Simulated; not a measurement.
### SiGe (model cell, started as layered BN type): relaxing the cell for a phonon run

It takes space group P6_3/mmc (No. 194, hexagonal). Conventional cell: a = 4.217 Å, b = 4.217 Å, c = 5.416 Å, α = 90.00°, β = 90.00°, γ = 120.00°. Nearest to Ge lie 5 Si at 2.43 to 2.71 Å. Nearest to Si lie 5 Ge at 2.43 to 2.71 Å. Farther neighbours are not listed.

```xyz
4
Lattice="4.2174 0.0000 0.0000 -2.1087 3.6524 0.0000 0.0000 0.0000 5.4161" Properties=species:S:1:pos:R:3 pbc="T T T"
Ge    0.0000    2.4349    1.3540
Ge    2.1087    1.2175    4.0621
Si    2.1087    1.2175    1.3540
Si    0.0000    2.4349    4.0621
```

- method: DFT r2SCAN, scalar-relativistic, plane waves, PAW
- program: unnamed code
- settings of one run: cutoff 500 eV, 12×12×8 k-mesh, Methfessel-Paxton occupations, smearing width 0.2 eV
- cost: 4 runs, 64 s in all on 4 threads of Arm Neoverse V2, shared host (the runs of this entry)
- notes: The structure was built from a prototype and need not be the compound’s stable phase. The starting cell was built on a prototype and not taken from a measurement, so the phase need not exist.
- space group after relaxation (within 0.01 Å): P6_3/mmc
- lattice constant a: 4.217 Å
- lattice constant b: 4.217 Å
- lattice constant c: 5.416 Å
- volume per atom: 20.9 Å³

The forces vanish by symmetry and the pressure is 0.003 GPa, within the tolerances set. The cell now holds 20.86 Å³/atom. The relaxation keeps the symmetry of its start, so it says nothing on stability against lower symmetry.

[Logs are printed without paths, hosts, clocks, repeated set-up lines and the standing remarks that a program may print on its own settings, such as how far it seeks lower states.]

[Hosts, paths, dates, database ids (printed as entryN), source tags and the programs' standing remarks are cut or masked in the printed files.]
